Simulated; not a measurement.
## Spin valve V(110) / 2 Fe(110) / 7 V(110) / 2 Fe(110) / V(110) and its spacer series

Aim: conductance with parallel and antiparallel films against the spacer's thickness, first V(110) / 2 Fe(110) / 7 V(110) / 2 Fe(110) / V(110).

Main program and level: unnamed code; plane-wave DFT, PBE, PAW files, collinear spin; ballistic transport by layer matching (Landauer), zero bias; PAW set soft_1.

Most raw output is cut from this account.

**1. Set-up**

The cell holds 20 atoms: 16 V and 4 Fe. Cell: a = 2.621 Å, b = 2.621 Å, c = 41.511 Å, α = 90.0°, β = 90.0°, γ = 109.5°. It derives from V and Fe. Regions: lead, 9 atoms (9 V); films, 11 atoms (4 Fe and 7 V). The structure is stacked along c, and the current runs across the ab planes.

**2. Parallel, 7-layer spacer**

Two magnetic films with parallel starting moments sit in the lead. A narrow smearing and a dense mesh are used since the coupling energy is a small difference of large numbers. Energies from -0.27 to 0.27 eV in steps of 0.036 eV cover the slope of the Fermi function at 300 K, so the program can form a conductance.

g

input.yaml reads:

```yaml
crystal:
  lattice:
    - [1.513, -2.1397051199, 0.0]
    - [1.513, 2.1397051199, 0.0]
    - [0.0, 0.0, 41.5107842533]
  atoms:
    - { symbol: V, position: [0.0, 0.0, 0.0257728824] }
    - { symbol: V, position: [0.5, 0.5, 0.0773186471] }
    - { symbol: V, position: [0.0, 0.0, 0.1288644119] }
    - { symbol: V, position: [0.5, 0.5, 0.1804101766] }
    - { symbol: Fe, position: [0.0, 0.0, 0.2280915295], spin: 3.0 }
    - { symbol: Fe, position: [0.5, 0.5, 0.2719084705], spin: 3.0 }
    - { symbol: V, position: [0.0, 0.0, 0.3195898234] }
    - { symbol: V, position: [0.5, 0.5, 0.3711355881] }
    - { symbol: V, position: [0.0, 0.0, 0.4226813529] }
    - { symbol: V, position: [0.5, 0.5, 0.4742271176] }
    - { symbol: V, position: [0.0, 0.0, 0.5257728824] }
    - { symbol: V, position: [0.5, 0.5, 0.5773186471] }
    - { symbol: V, position: [0.0, 0.0, 0.6288644119] }
    - { symbol: Fe, position: [0.5, 0.5, 0.6765457648], spin: 3.0 }
    - { symbol: Fe, position: [0.0, 0.0, 0.7203627057], spin: 3.0 }
    - { symbol: V, position: [0.5, 0.5, 0.7680440586] }
    - { symbol: V, position: [0.0, 0.0, 0.8195898234] }
    - { symbol: V, position: [0.5, 0.5, 0.8711355881] }
    - { symbol: V, position: [0.0, 0.0, 0.9226813529] }
    - { symbol: V, position: [0.5, 0.5, 0.9742271176] }
magnetization:
  spin_polarized: true
kpoints:
  mp_grid: { grid: [17, 17, 1] }
hamiltonian:
  xc: pbe
  pseudopotentials: { kind: paw, paw: { folder: soft_1 } }
scf:
  occupations: { method: fermi_dirac, width: 0.05 }
output:
  transmission:
    leads: [[0, 1]]
    kmesh: [20, 20]
    e_range: [-0.27, 0.27]
    de: 0.036
  write_potential: true
  write_density: true
  volumetric_format: npy
```

Launch:

```sh
$ dft run input.yaml --threads 8 --pin off --max-ram 15360MiB --backend cpu --events-out ev --progress --plain --runs-dir out
```

Wall time 6.2 min (8 threads of Intel Xeon at 2.70GHz, shared host); peak memory 5.8 GiB.

This step gave:

```
free energy                                                                : -64520.8921 eV
energy at zero smearing                                                    : -64520.7659 eV
Fermi energy                                                               : 16.35 eV
magnetization                                                              : 5.919 μB
absolute magnetization                                                     : 10.74 μB
cell area                                                                  : 6.475 Å²
step of the lead's potential                                               : 5.7 meV
ballistic conductance of the lead                                          : 2.04e15 S/m²
estimated errors of the lead's conductance                                 : 0, 7.6, 0.7 % (band edges, k-mesh, distance from neutral)
lead conductance per cell                                                  : 1.701 G₀
conductance of the junction                                                : 5.65e14 S/m²
junction conductance per cell                                              : 0.4722 G₀
estimated errors of the junction's conductance                             : 0.3, 0.4, 11.2, 10.6, 0.4 % (energy step, band edges, k-mesh, leads' steps, distance from neutral)
area resistance that the stack adds (contact term taken off, spin by spin) : 1.203 fΩ m²
```

Per spin. Transmission, zone mean against energy, zero at the Fermi level:

| energy (eV) | T up | T down |
| --- | --- | --- |
| -0.270 | 0.188 | 0.684 |
| -0.234 | 0.236 | 0.762 |
| -0.198 | 0.225 | 0.730 |
| -0.162 | 0.224 | 0.700 |
| -0.126 | 0.296 | 0.706 |
| -0.090 | 0.312 | 0.720 |
| -0.054 | 0.335 | 0.655 |
| -0.018 | 0.315 | 0.647 |
| 0.018 | 0.326 | 0.626 |
| 0.054 | 0.301 | 0.612 |
| 0.090 | 0.315 | 0.570 |
| 0.126 | 0.292 | 0.565 |
| 0.162 | 0.285 | 0.544 |
| 0.198 | 0.300 | 0.534 |
| 0.234 | 0.302 | 0.484 |
| 0.270 | 0.315 | 0.444 |

Per spin. Open channels, zone mean against energy, zero at the Fermi level:

| energy (eV) | lead up | lead down |
| --- | --- | --- |
| -0.270 | 1.82 | 1.82 |
| -0.234 | 2.00 | 2.00 |
| -0.198 | 2.02 | 2.02 |
| -0.162 | 1.97 | 1.97 |
| -0.126 | 1.94 | 1.95 |
| -0.090 | 1.82 | 1.82 |
| -0.054 | 1.83 | 1.83 |
| -0.018 | 1.79 | 1.78 |
| 0.018 | 1.63 | 1.63 |
| 0.054 | 1.54 | 1.54 |
| 0.090 | 1.53 | 1.53 |
| 0.126 | 1.48 | 1.48 |
| 0.162 | 1.45 | 1.47 |
| 0.198 | 1.41 | 1.41 |
| 0.234 | 1.36 | 1.36 |
| 0.270 | 1.36 | 1.36 |

Transmission over k1 and k2. At -0.0180 eV from the Fermi level (the log's summary may quote the solved energy on the other side of it), spin up.

log10 of the mean of each cell. Values, 12 rows by 16 columns:
```
-0.6 -0.1 -0.5 -2.1 -0.4 -0.8 -0.7  0.1  0.0  0.0 -0.1 -0.2 -0.5 -0.7 -1.9 -2.7
-1.1 -0.8 -1.1 -0.9 -1.0 -0.5 -0.9 -0.9 -0.4 -0.2 -0.2 -0.2 -0.3 -0.6 -0.8 -1.4
-1.0 -0.5 -1.8 -0.7 -1.2 -0.6 -1.1 -2.4 -1.2 -0.4 -0.4 -0.8 -0.7 -0.5 -0.2 -0.7
-0.3 -0.8 -0.6 -0.3 -1.7 -1.9 -0.7 -1.1 -0.9 -1.3 -1.2 -1.2 -0.9 -0.3 -0.1 -0.2
-0.5 -0.3 -0.7 -1.1 -2.1 -0.7 -0.5 -1.3 -0.4 -1.1 -1.3 -1.4 -0.4 -0.3 -0.3  0.0
 0.2  0.1 -0.4 -1.3 -1.5 -1.0 -0.6 -1.1 -1.6 -0.6 -0.7 -0.9 -0.8 -0.6 -0.1  0.1
-0.1  0.0 -0.2 -0.5 -0.4 -1.3 -1.1 -0.8 -0.6 -2.0 -0.7 -1.1 -2.4 -2.1 -0.4  0.0
-0.5 -0.1 -0.2 -0.3 -0.9 -1.2 -1.5 -1.1 -0.8 -0.7 -0.5 -1.4 -1.0 -0.5 -0.8 -1.1
-0.4 -0.3 -0.1 -0.6 -0.9 -1.3 -0.7 -0.5 -1.1 -2.5 -1.9 -1.7 -1.3 -0.7 -0.8 -0.3
-1.4 -0.7 -0.6 -0.6 -0.4 -0.3 -0.2 -0.4 -0.9 -2.1 -0.7 -0.4 -1.0 -0.6 -1.4 -1.9
-1.4 -2.1 -1.3 -0.4 -0.2 -0.1 -0.2  0.0 -0.1 -0.2 -0.8 -0.5 -0.9 -1.5 -0.7 -0.1
-0.3 -1.3 -1.5 -1.5 -0.7 -0.2 -0.4  0.0  0.2  0.0 -1.3 -0.3 -0.6 -1.5 -0.6 -0.3
```
Columns: k1 (b1) from -0.5 to 0.45; rows upwards: k2 (b2) from -0.5 to 0.45.

Open channels over k1 and k2. At -0.0180 eV from the Fermi level (the log's summary may quote the solved energy on the other side of it), spin up.

Ten even steps from '_' (0.00) to '@' (4.00):
```
++++++++::::::__++++++++++##::::::++++++
++++++++::::::__++++++++++##::::::++++++
++++++++++::::++__++++++####::::::::++++
::::::++::::::++____++__::::::::::::::::
::::::::::++++@@@@++++++++++::::::::::::
::::::::::++++##++++++++++++++::::::::::
++____++++@@##++##########++++++::######
++++++____@@++##############++++::##++++
++++++++__++++##############++++__++++++
++++++++++++++##############++++++++++++
++++++++__++++##############++++__++++++
++++++##::++++##############++@@____++++
++######::++++++##########++##@@++++____
::::::::::::++++++++++++++##++++::::::::
::::::::::::::++++++++++@@@@++++::::::::
::::::::::::::::::__++____++::::::++::::
++++++::::::::####++++++__++::::++++++++
++++++++::::::##++++++++++__::::::++++++
++++++++::::::##++++++++++__::::::++++++
++++++++::::::++++++++++++++::::::++++++
```
Columns: k1 (b1) from -0.5 to 0.45; rows upwards: k2 (b2) from -0.5 to 0.45.

The lead's potential steps by 5.7 meV from period to period, small in itself. The program estimates the junction's conductance to 11 % from the k-mesh, 0.4 % from the leads' distance from neutral and 11 % from their steps.

By hand: 1/G − 1/G_lead = 1/0.5650 − 1/2.036 = 1.28 fΩ m² with G in 10¹⁵ S/m²; the program, which takes the two spins apart, gives 1.20.

**3. Antiparallel, 7-layer spacer, alignment antiparallel**

The second film's moments are reversed.

e

Edit input.yaml of step 2 so:

```diff
@@ -19,4 +19,4 @@
     - { symbol: V, position: [0.0, 0.0, 0.6288644119] }
-    - { symbol: Fe, position: [0.5, 0.5, 0.6765457648], spin: 3.0 }
-    - { symbol: Fe, position: [0.0, 0.0, 0.7203627057], spin: 3.0 }
+    - { symbol: Fe, position: [0.5, 0.5, 0.6765457648], spin: -3.0 }
+    - { symbol: Fe, position: [0.0, 0.0, 0.7203627057], spin: -3.0 }
     - { symbol: V, position: [0.5, 0.5, 0.7680440586] }
@@ -44 +44,2 @@
   volumetric_format: npy
+  elf: true
```

It took 8.6 min on 8 threads; peak memory 6 GiB.

This step gave:

```
free energy                                                                : -64520.8934 eV
energy at zero smearing                                                    : -64520.7686 eV
absolute magnetization                                                     : 10.71 μB
step of the lead's potential                                               : 6.7 meV
ballistic conductance of the lead                                          : 2.03e15 S/m²
estimated errors of the lead's conductance                                 : 0, 7.6, 0.8 % (band edges, k-mesh, distance from neutral)
lead conductance per cell                                                  : 1.700 G₀
conductance of the junction                                                : 2.96e14 S/m²
junction conductance per cell                                              : 0.2474 G₀
estimated errors of the junction's conductance                             : 0.5, 2.5, 15.1, 11.1, 0.2 % (energy step, band edges, k-mesh, leads' steps, distance from neutral)
area resistance that the stack adds (contact term taken off, spin by spin) : 2.886 fΩ m²
```

Per spin. Table of transmission, zone mean by energy, zero at the Fermi level:

| energy (eV) | T up | T down |
| --- | --- | --- |
| -0.270 | 0.181 | 0.179 |
| -0.234 | 0.236 | 0.235 |
| -0.198 | 0.236 | 0.236 |
| -0.162 | 0.263 | 0.264 |
| -0.126 | 0.247 | 0.247 |
| -0.090 | 0.252 | 0.252 |
| -0.054 | 0.262 | 0.262 |
| -0.018 | 0.253 | 0.253 |
| 0.018 | 0.232 | 0.232 |
| 0.054 | 0.254 | 0.253 |
| 0.090 | 0.256 | 0.256 |
| 0.126 | 0.272 | 0.272 |
| 0.162 | 0.253 | 0.253 |
| 0.198 | 0.242 | 0.242 |
| 0.234 | 0.213 | 0.213 |
| 0.270 | 0.188 | 0.188 |

Transmission over k1 and k2. At -0.0180 eV from the Fermi level (the log's summary may quote the solved energy on the other side of it), spin up.

Values, 12 rows by 16 columns, each cell a mean:
```
0.35 0.53 0.20 0.06 0.17 0.37 0.04 0.77 0.75 0.74 0.44 0.26 0.46 0.25 0.13 0.05
0.10 0.14 0.15 0.14 0.20 0.40 0.07 0.09 0.12 0.19 0.24 0.51 0.71 0.38 0.23 0.18
0.15 0.05 0.12 0.09 0.08 0.36 0.18 0.00 0.00 0.06 0.25 0.32 0.28 0.56 0.63 0.38
0.21 0.37 0.33 0.54 0.19 0.04 0.01 0.05 0.07 0.09 0.06 0.04 0.28 0.46 0.47 0.20
0.49 0.23 0.05 0.13 0.04 0.02 0.06 0.15 0.22 0.22 0.19 0.05 0.12 0.19 0.22 0.73
1.28 0.82 0.16 0.01 0.00 0.07 0.24 0.08 0.06 0.18 0.22 0.04 0.00 0.05 0.28 0.88
0.83 0.74 0.25 0.12 0.02 0.09 0.22 0.22 0.14 0.12 0.12 0.03 0.00 0.01 0.16 0.71
0.22 0.36 0.31 0.36 0.20 0.05 0.12 0.17 0.16 0.09 0.01 0.03 0.26 0.39 0.10 0.16
0.19 0.41 0.74 0.47 0.17 0.15 0.11 0.01 0.00 0.00 0.10 0.16 0.11 0.26 0.25 0.32
0.17 0.25 0.32 0.53 0.55 0.46 0.24 0.11 0.02 0.01 0.28 0.52 0.09 0.15 0.12 0.05
0.11 0.10 0.17 0.31 0.65 0.40 0.30 0.50 0.42 0.32 0.02 0.39 0.08 0.10 0.20 0.41
0.52 0.18 0.08 0.20 0.23 0.14 0.49 0.92 1.29 0.81 0.16 0.36 0.12 0.11 0.15 0.50
```
Columns: k1 (b1) from -0.5 to 0.45; rows upwards: k2 (b2) from -0.5 to 0.45.

Transmission over k1 and k2. At -0.0180 eV from the Fermi level (the log's summary may quote the solved energy on the other side of it), spin down.

Ten even steps from '_' (0.00) to '@' (1.55):
```
::==--______++____%%******::__::....____
__--..______::____::..--....====::..____
______..____==________..__::--**::......
..__________::==________..::--..==::::..
..__________....__________::......**==::
..++::==::..__________________..----==__
________==..______......______::::::..::
--________________..::..::______..__..**
**%%::________....____......______..--**
@@**..________..::______::..________..**
****--..______......____....________::%%
--**..__..______::..::..________________
__::..::::::______......______..==______
..__==----..__________________..::==::++
..::==**......::__________....__________
....::::==..--::..________==::__________
__......::**--::__..________==____..____
______..::====....--..::____::______..--
::____....::__::******%%____++______--==
==::____......__--**@@**--__......____::
```
Columns: k1 (b1) from -0.5 to 0.45; rows upwards: k2 (b2) from -0.5 to 0.45.

Spin density in the ca plane at fractional y = 0.000, with atoms of V and Fe within 0.2 Å of it.

Ten even steps from '0' (-3.8 e/Å³) to '9' (0.4 e/Å³), each cell a mean:
```
99999999999999999999999999998525899999999999
99999999999999999999999999998878899999999999
99999999999999999999999999999989999999999999
99999999999999999999999999999999999999999999
99999999999999999999999999999999999999999999
99999999999999999999999999999888999999999999
99999999999999999999999999998646899999999999
99999999999999999999999999998304899999999999
```
Columns run along c (16.0 Å, from fractional 0.46 to 0.85 of the cell), rows up along a (2.6 Å). Atoms in or near the plane, at fractional coordinates: V at (0.53, 0.00), V at (0.63, 0.00), Fe at (0.72, 0.00), V at (0.82, 0.00).

Valence density in the ca plane at fractional y = 0.000, with atoms of V and Fe within 0.2 Å of it. It is the smooth field of the valence electrons, not physical close to the nuclei.

Ten steps, logarithmic in the rise over the least value, from '0' (0 e/Å³) to '9' (27 e/Å³), each cell a mean:
```
57862000000268751000001589720000026874100000
35531000000135530000000256410000014552000000
02210000000012200000000012100000001210000000
00000000000000000000000000000000000000000000
00100000000001000000000001000000000100000000
24420000000024420000000134200000002431000000
47751000000157741000001478620000025764000000
58862000000268861000001599830000037885100000
```
Columns run along c (16.0 Å, from fractional 0.01 to 0.40 of the cell), rows up along a (2.6 Å). Atoms in or near the plane, at fractional coordinates: V at (0.03, 0.00), V at (0.13, 0.00), Fe at (0.23, 0.00), V at (0.32, 0.00).

Electrostatic potential energy in the ca plane at fractional y = 0.000, with atoms of V and Fe within 0.2 Å of it. With pseudopotentials it is smooth inside the atoms' cores, unlike the true potential.

Values in eV, 5 rows by 16 columns, each cell a mean:
```
-21  -6  17  17 -12 -16  16  17  -7 -21  15  16 -15 -14  16  17
  2  11  16  16   7   5  17  15  11   4  17  17   6   6  16  16
 13  16  16  16  15  14  17  15  17  15  17  17  14  15  16  15
 -8   5  16  16  -1  -4  16  16   5  -7  16  17  -3  -2  16  16
-22  -9  17  17 -15 -18  16  17 -10 -23  14  16 -17 -17  16  17
```
Columns run along c (16.0 Å, from fractional 0.01 to 0.40 of the cell; values clipped at the 3rd and 97th percentile), rows up along a (2.6 Å). Atoms in or near the plane, at fractional coordinates: V at (0.03, 0.00), V at (0.13, 0.00), Fe at (0.23, 0.00), V at (0.32, 0.00).

The conductance of the junction is 3.0e14 S/m², 48 % under the 5.7e14 S/m² of the last finished run.

**4. Magnetoresistance, 7-layer spacer**

This step: plane-wave DFT, PBE, PAW files, collinear spin; ballistic transport by layer matching (Landauer), zero bias; (parallel - antiparallel) / antiparallel conductance; PAW set soft_1.

Numbers from this step:

```
parallel          : 5.65e14
antiparallel      : 2.96e14
magnetoresistance : 90.85 %
```

Parallel films pass 0.565 and antiparallel ones 0.296×10¹⁵ S/m², a magnetoresistance of 91 %: one spin passes both films easily only when they are parallel.

**5. Coupling energy, 7-layer spacer**

This step: plane-wave DFT, PBE, PAW files, collinear spin; ballistic transport by layer matching (Landauer), zero bias; (E parallel - E antiparallel) / 2A, printed in mJ/m^2; PAW set soft_1.

This step gave:

```
E parallel less E antiparallel : 0.002687 eV
coupling of the two films      : 3.324 mJ/m²
```

The antiparallel state lies lower, by 2.7 meV per cell.

**6. Parallel, 8-layer spacer, spacer layers 8**

The spacer grows to 8 layers, parallel moments first.

s

This step: plane-wave DFT, PBE, PAW files, collinear spin; ballistic transport by layer matching (Landauer), zero bias; PAW set soft_1.

System of this step: V(110) / 2 Fe(110) / 8 V(110) / 2 Fe(110) / V(110). The cell holds 20 atoms: 16 V and 4 Fe. Cell: a = 2.621 Å, b = 2.621 Å, c = 41.511 Å, α = 90.0°, β = 90.0°, γ = 109.5°. It derives from V and Fe. Regions: lead, 8 atoms (8 V); films, 12 atoms (4 Fe and 8 V). The structure is stacked along c, and the current runs across the ab planes.

Edit input.yaml of step 3 so:

```diff
@@ -19,5 +19,5 @@
     - { symbol: V, position: [0.0, 0.0, 0.6288644119] }
-    - { symbol: Fe, position: [0.5, 0.5, 0.6765457648], spin: -3.0 }
-    - { symbol: Fe, position: [0.0, 0.0, 0.7203627057], spin: -3.0 }
-    - { symbol: V, position: [0.5, 0.5, 0.7680440586] }
+    - { symbol: V, position: [0.5, 0.5, 0.6804101766] }
+    - { symbol: Fe, position: [0.0, 0.0, 0.7280915295], spin: 3.0 }
+    - { symbol: Fe, position: [0.5, 0.5, 0.7719084705], spin: 3.0 }
     - { symbol: V, position: [0.0, 0.0, 0.8195898234] }
@@ -44,2 +44 @@
   volumetric_format: npy
-  elf: true
```

Elapsed: 6.7 min, on 8 threads; peak memory 5.8 GiB; 42 min of CPU time.

Numbers from this step:

- free energy: -64520.8920 eV
- energy at zero smearing: -64520.7660 eV
- magnetization: 5.927 μB
- absolute magnetization: 10.73 μB
- step of the lead's potential: 8.4 meV
- ballistic conductance of the lead: 2.04e15 S/m²
- estimated errors of the lead's conductance: 0, 7.6, 0.7 % (band edges, k-mesh, distance from neutral)
- lead conductance per cell: 1.701 G₀
- conductance of the junction: 5.71e14 S/m²
- junction conductance per cell: 0.4772 G₀
- estimated errors of the junction's conductance: 0.6, 0.6, 11.1, 78.4, 0.4 % (energy step, band edges, k-mesh, leads' steps, distance from neutral)
- area resistance that the stack adds (contact term taken off, spin by spin): 1.174 fΩ m²

Per spin. Table of transmission, zone mean by energy, zero at the Fermi level:

| energy (eV) | T up | T down |
| --- | --- | --- |
| -0.270 | 0.222 | 0.686 |
| -0.234 | 0.255 | 0.759 |
| -0.198 | 0.206 | 0.731 |
| -0.162 | 0.263 | 0.717 |
| -0.126 | 0.240 | 0.702 |
| -0.090 | 0.289 | 0.692 |
| -0.054 | 0.333 | 0.690 |
| -0.018 | 0.318 | 0.660 |
| 0.018 | 0.289 | 0.636 |
| 0.054 | 0.300 | 0.591 |
| 0.090 | 0.342 | 0.593 |
| 0.126 | 0.311 | 0.525 |
| 0.162 | 0.279 | 0.521 |
| 0.198 | 0.257 | 0.494 |
| 0.234 | 0.261 | 0.504 |
| 0.270 | 0.254 | 0.480 |

The conductance of the junction is 5.7e14 S/m², 1.9 times the 3.0e14 S/m² of the last finished run.

**7. Antiparallel, 8-layer spacer, spacer layers 8, alignment antiparallel**

 

Edit input.yaml of step 6 so:

```diff
@@ -20,4 +20,4 @@
     - { symbol: V, position: [0.5, 0.5, 0.6804101766] }
-    - { symbol: Fe, position: [0.0, 0.0, 0.7280915295], spin: 3.0 }
-    - { symbol: Fe, position: [0.5, 0.5, 0.7719084705], spin: 3.0 }
+    - { symbol: Fe, position: [0.0, 0.0, 0.7280915295], spin: -3.0 }
+    - { symbol: Fe, position: [0.5, 0.5, 0.7719084705], spin: -3.0 }
     - { symbol: V, position: [0.0, 0.0, 0.8195898234] }
```

Wall time 5.4 min (8 threads); peak memory 5.5 GiB; 33 min of CPU time.

This step gave:

```
free energy                                                                : -64520.8911 eV
energy at zero smearing                                                    : -64520.7646 eV
step of the lead's potential                                               : 9 meV
conductance of the junction                                                : 3.18e14 S/m²
junction conductance per cell                                              : 0.2654 G₀
estimated errors of the junction's conductance                             : 0.2, 1.7, 17.6, 13.8, 0 % (energy step, band edges, k-mesh, leads' steps, distance from neutral)
area resistance that the stack adds (contact term taken off, spin by spin) : 2.658 fΩ m²
```

Per spin. Table of transmission, zone mean by energy, zero at the Fermi level:

| energy (eV) | T up | T down |
| --- | --- | --- |
| -0.270 | 0.187 | 0.185 |
| -0.234 | 0.225 | 0.223 |
| -0.198 | 0.250 | 0.251 |
| -0.162 | 0.233 | 0.233 |
| -0.126 | 0.255 | 0.255 |
| -0.090 | 0.263 | 0.263 |
| -0.054 | 0.259 | 0.259 |
| -0.018 | 0.271 | 0.271 |
| 0.018 | 0.270 | 0.270 |
| 0.054 | 0.266 | 0.266 |
| 0.090 | 0.236 | 0.236 |
| 0.126 | 0.223 | 0.223 |
| 0.162 | 0.232 | 0.232 |
| 0.198 | 0.238 | 0.238 |
| 0.234 | 0.234 | 0.234 |
| 0.270 | 0.224 | 0.224 |

The conductance of the junction is 3.2e14 S/m², 44 % under the 5.7e14 S/m² of the last finished run.

(Continued in part 2 of 2.)

[Logs are printed without paths, hosts, clocks, repeated set-up lines and the standing remarks that a program may print on its own settings, such as how far it seeks lower states.]

[Hosts, paths, dates, database ids (printed as entryN), source tags and the programs' standing remarks are cut or masked in the printed files.]
